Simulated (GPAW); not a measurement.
# OH/Ni(100): work function by functional and basis, part 2 of 2

How far do functional and basis move the work function of OH/Ni(100)?

GPAW 26.7.0; GPAW, PAW setups; slab in vacuum, relaxation (the session's first sound run).

So far, upper work function (eV): step 2 (relaxing the atoms, PBE, GPAW) 2.41; step 5 (OptPBE vdW: xc = "optPBE-vdW", GPAW, PAW setups, GPAW) 2.80; step 6 (self-consistent run: xc = "revPBE") 2.28; step 7 (self-consistent run: xc = "LDA") 2.65; step 8 (self-consistent run: xc = "RPBE") 2.31.

### Step 9. Real-space grid: mode = "fd"

A real-space grid is a second complete basis, so it checks the plane-wave result.

run.py

```python
import json
import numpy as np
from ase import Atoms
from gpaw import GPAW

slab = Atoms(
    ['Ni', 'Ni', 'Ni', 'Ni', 'O', 'H'],
    positions=[
        [1.24451, 1.24451, 8.00000],
        [0.00000, 0.00000, 9.76000],
        [1.24451, 1.24451, 11.52000],
        [-0.00000, 0.00000, 13.28713],
        [-0.00000, 0.00000, 15.07796],
        [-0.00000, -0.00000, 16.04494]],
    cell=[[2.48902, 0.0, 0.0], [0.0, 2.48902, 0.0], [0.0, 0.0, 24.16]],
    pbc=[True, True, False],
    magmoms=[0.7, 0.7, 0.7, 0.7, 0.0, 0.0])

slab.calc = GPAW(mode='fd', h=0.18, xc='PBE', kpts={'size': (13, 13, 1), 'gamma': True},
                 occupations={'name': 'fermi-dirac', 'width': 0.1}, nbands='160%',
                 convergence={'density': 1e-05}, maxiter=200,
                 poissonsolver={'dipolelayer': 'xy'},
                 symmetry={'tolerance': 1e-3}, txt='slab.txt')
result = {}
energy = slab.get_potential_energy()
fermi = slab.calc.get_fermi_level()
v = slab.calc.get_electrostatic_potential().mean((0, 1)) - fermi
n = slab.calc.get_pseudo_density().mean((0, 1))
L = slab.cell[2, 2]
z = np.arange(len(v)) * L / len(v)
low, high = slab.positions[:, 2].min(), slab.positions[:, 2].max()
below, above = np.interp([low - 5.8, high + 5.8], z, v)
slopes = [np.interp(x, z, np.gradient(v, z)) for x in (low - 5.8, high + 5.8)]
eps = np.array([[slab.calc.get_eigenvalues(k, s) for k in range(len(slab.calc.get_ibz_k_points()))]
                for s in range(slab.calc.get_number_of_spins())]) - fermi
top, bottom = eps[eps < 0].max(), eps[eps > 0].min()
dipole = slab.get_dipole_moment()[2]
print(f'energy {energy:.4f} eV, Fermi level {fermi:.4f} eV, dipole {dipole:.5f} e A')
print(f'potential 5.8 A off the faces, from the Fermi level: lower {below:.4f} eV, upper {above:.4f} eV')
print(f'slope of the potential there: lower {slopes[0]:.5f}, upper {slopes[1]:.5f} eV/A')
print(f'nearest levels on the mesh: {top:.4f} and {bottom:.4f} eV')
print('magnetic moment', round(slab.get_magnetic_moment(), 3))
result.update(energy=energy, fermi=fermi, dipole=dipole, below=below, above=above, slopes=slopes, edges=[top, bottom],
              z=z.tolist(), v=v.tolist(), n=n.tolist(), positions=slab.positions.tolist(),
              forces=slab.get_forces(apply_constraint=False).tolist(), moments=slab.get_magnetic_moments().tolist())
json.dump(result, open('result.json', 'w'))
```

Launch:

```sh
OMP_NUM_THREADS=1 OPENBLAS_NUM_THREADS=1 python run.py
```

Log:

```text
energy -37.2039 eV, Fermi level -3.6891 eV, dipole 0.08714 e A
potential 5.8 A off the faces, from the Fermi level: lower 4.9617 eV, upper 2.4165 eV
slope of the potential there: lower -0.00004, upper 0.00003 eV/A
nearest levels on the mesh: -0.0096 and 0.0027 eV
magnetic moment 3.356
```

It took 39 min on 1 thread of Arm Neoverse V1, shared host; peak memory 1.4 GiB.

Numbers from this step:

| Quantity | Value |
| --- | --- |
| dipole along the normal | 0.08714 e·Å |
| levels nearest the Fermi level on the mesh | -0.009635, 0.002707 eV from the Fermi level |
| upper work function | 2.416 eV |
| lower work function | 4.962 eV |
| site moments | 0.7773, 0.6917, 0.6647, 0.9497, 0.2865, 0.003380 μB |
| sum of the site moments | 3.373 μB |

The electrostatic potential energy of an electron (without an applied field's), less the Fermi level, planar mean oscillates, so the rows of the table below give means over windows of 1 Å about each position, cut where the curve ends. Its maxima inside the range that stand out by 2 % of the span (Å: eV): 1.9: 4.96, 8.9: -2.10, 10.7: -2.24, 12.4: -2.24, 14.4: 2.38, 15.7: 1.43. Its minima: 8.0: -15.7, 9.8: -15.9, 11.5: -15.9, 13.3: -15.9, 15.1: -10.1, 16.1: -0.371.

The electrostatic potential energy of an electron (without an applied field's), less the Fermi level, planar mean by z; means over each step:

z (Å), electrostatic potential energy of an electron (without an applied field's), less the Fermi level, planar mean (eV) and a bar from the least value:
```
        0        4.8 ##############################
        1        5.0 ##############################
        2        5.0 ##############################
        3        5.0 ##############################
        4        5.0 ##############################
        5        4.9 ##############################
        6        4.6 #############################
        7        0.9 #######################
        8      -11.9 
        9       -5.1 ############
       10      -11.0 ##
       11       -7.5 ########
       12       -8.0 #######
       13      -10.6 ##
       14       -3.1 ################
       15       -4.4 #############
       16        0.6 ######################
       17        2.1 #########################
       18        2.4 #########################
       19        2.4 #########################
       20        2.4 #########################
       21        2.4 #########################
       22        2.4 #########################
       23        2.4 #########################
       24        2.4 #########################
```

The upper face's work function is 2.416 eV, against 2.412 eV in the first plane-wave PBE run at this geometry.

### Step 10. Atomic orbitals: mode = "lcao"

Atom-centred orbitals end a few angstrom from the surface, which tests how much the density's tail matters.

run.py, as its differences from that of step 9:

```diff
@@ -18,4 +18,4 @@
 
-slab.calc = GPAW(mode='fd', h=0.18, xc='PBE', kpts={'size': (13, 13, 1), 'gamma': True},
-                 occupations={'name': 'fermi-dirac', 'width': 0.1}, nbands='160%',
+slab.calc = GPAW(mode='lcao', basis='dzp', h=0.18, xc='PBE', kpts={'size': (13, 13, 1), 'gamma': True},
+                 occupations={'name': 'fermi-dirac', 'width': 0.1}, nbands='120%',
                  convergence={'density': 1e-05}, maxiter=200,
```

Log:

```text
energy -34.3651 eV, Fermi level -3.5446 eV, dipole 0.09541 e A
potential 5.8 A off the faces, from the Fermi level: lower 4.9380 eV, upper 2.1512 eV
slope of the potential there: lower -0.00000, upper -0.00000 eV/A
nearest levels on the mesh: -0.0105 and 0.0019 eV
magnetic moment 3.335
```

The job ended after 68 min (1 thread; peak memory 0.34 GiB).

Numbers from this step:

```
dipole along the normal                    : 0.09541 e·Å
levels nearest the Fermi level on the mesh : -0.01053, 0.001902 eV from the Fermi level
upper work function                        : 2.151 eV
lower work function                        : 4.938 eV
site moments                               : 0.7735, 0.6819, 0.6547, 0.9399, 0.2851, 0.003081 μB
sum of the site moments                    : 3.338 μB
```

The electrostatic potential energy of an electron (without an applied field's), less the Fermi level, planar mean oscillates, so the rows of the table below give means over windows of 1 Å about each position, cut where the curve ends. Its maxima inside the range that stand out by 2 % of the span (Å: eV): 2.2: 4.94, 8.9: -2.15, 10.7: -2.26, 12.4: -2.27, 14.4: 2.24, 15.7: 1.34. Its minima: 8.0: -15.8, 9.8: -15.9, 11.5: -15.9, 13.3: -15.9, 15.1: -10.2, 16.1: -0.482.

The electrostatic potential energy of an electron (without an applied field's), less the Fermi level, planar mean by z; means over each step:

```tsv
z (Å)	electrostatic potential energy of an electron (without an applied field's), less the Fermi level, planar mean (eV)
0	4.81
1	4.94
2	4.94
3	4.94
4	4.94
5	4.91
6	4.62
7	0.873
8	-11.9
9	-5.10
10	-11.0
11	-7.55
12	-8.05
13	-10.6
14	-3.16
15	-4.43
16	0.485
17	1.92
18	2.15
19	2.15
20	2.15
21	2.15
22	2.15
23	2.15
24	2.15
```

The upper face's work function is 2.151 eV, against 2.412 eV in the first plane-wave PBE run at this geometry.

### Step 11. Cost and result by level

Times are for 1 thread of Arm Neoverse V1, shared host. The runs compared:

```tsv
no.	run	upper work function (eV)	lower work function (eV)	time	memory (GiB)
1	pw	2.412	4.968	15 min	0.43
2	optPBE vdW	2.799	5.131	18 min	0.56
3	revPBE	2.283	4.827	20 min	0.43
4	LDA	2.648	5.316	17 min	0.42
5	RPBE	2.315	4.803	17 min	0.43
6	fd	2.416	4.962	39 min	1.4
7	lcao	2.151	4.938	68 min	0.34
```

### Step 12. Side by side

Results and costs are gathered.

This step: comparison of work functions, dipole and cost (GPAW 26.7.0).

Ladder, by row:

```tsv
step	code	work function, upper (eV)	work function, lower (eV)	dipole (e Å)	wall time (s)	peak memory (GiB)	threads
pw	GPAW	2.412	4.968	0.08669	915	0.43	1
optPBE-vdW	GPAW	2.799	5.131	0.07899	1061	0.56	1
revPBE	GPAW	2.283	4.827	0.08627	1221	0.43	1
LDA	GPAW	2.648	5.316	0.09049	1026	0.42	1
RPBE	GPAW	2.315	4.803	0.08437	1008	0.43	1
fd	GPAW	2.416	4.962	0.08714	2332	1.35	1
lcao	GPAW	2.151	4.938	0.09541	4098	0.34	1
```

### Step 13. A changed run

One more run, with changed settings.

This step: GPAW, PAW setups; slab in vacuum (GPAW 26.7.0).

run.py, as its differences from that of step 10:

```diff
@@ -3,3 +3,3 @@
 from ase import Atoms
-from gpaw import GPAW
+from gpaw import GPAW, PW
 
@@ -18,5 +18,5 @@
 
-slab.calc = GPAW(mode='lcao', basis='dzp', h=0.18, xc='PBE', kpts={'size': (13, 13, 1), 'gamma': True},
-                 occupations={'name': 'fermi-dirac', 'width': 0.1}, nbands='120%',
-                 convergence={'density': 1e-05}, maxiter=200,
+slab.calc = GPAW(mode=PW(500), xc='PBE', kpts={'size': (13, 13, 1), 'gamma': True},
+                 occupations={'name': 'fermi-dirac', 'width': 0.1}, nbands='80%',
+                 convergence={'density': 1e-05}, maxiter=50,
                  poissonsolver={'dipolelayer': 'xy'},
```

Log:

```text
ValueError: Too few bands!  Electrons: 71.0, bands: 80%
```

Elapsed: 1 s, on 1 thread; peak memory 0.1 GiB.

The input was rejected at the start.

The program's message: “ValueError: Too few bands! Electrons: 71.0, bands: 80%”

The change that led to it: nbands = "80 % of the filled bands".

### Step 14. Outcome

```
work function, upper and lower face : 2.412 and 4.968 eV
dipole along the normal             : 0.0867 e Å
```

What this shows: With plane waves and PBE the work function is 2.41 eV on the upper face and 4.97 eV on the lower. The two faces differ by 2.6 eV, the step that the slab's dipole makes (e p/(ε0 A) gives 2.5 eV), so the dipole layer is needed. Over the sound runs of the table the upper face's work function spans 2.151 (lcao) to 2.799 eV (optPBE-vdW). Atomic orbitals miss the plane-wave value by -0.26 eV, since they describe the tail of the density in the vacuum poorly. The cell of 6.20 Å² holds one OH, started on one chosen site; other sites and coverages weren't tried. One magnetic start was tried; another order may lie lower. The in-plane lattice was kept as typed, which isn't the functional's own and leaves some strain; spin-orbit coupling and temperature are left out.

[Logs are printed without paths, hosts, clocks, repeated set-up lines and the standing remarks that a program may print on its own settings, such as how far it seeks lower states.]

[Hosts, paths, dates, database ids (printed as entryN), source tags and the programs' standing remarks are cut or masked in the printed files.]
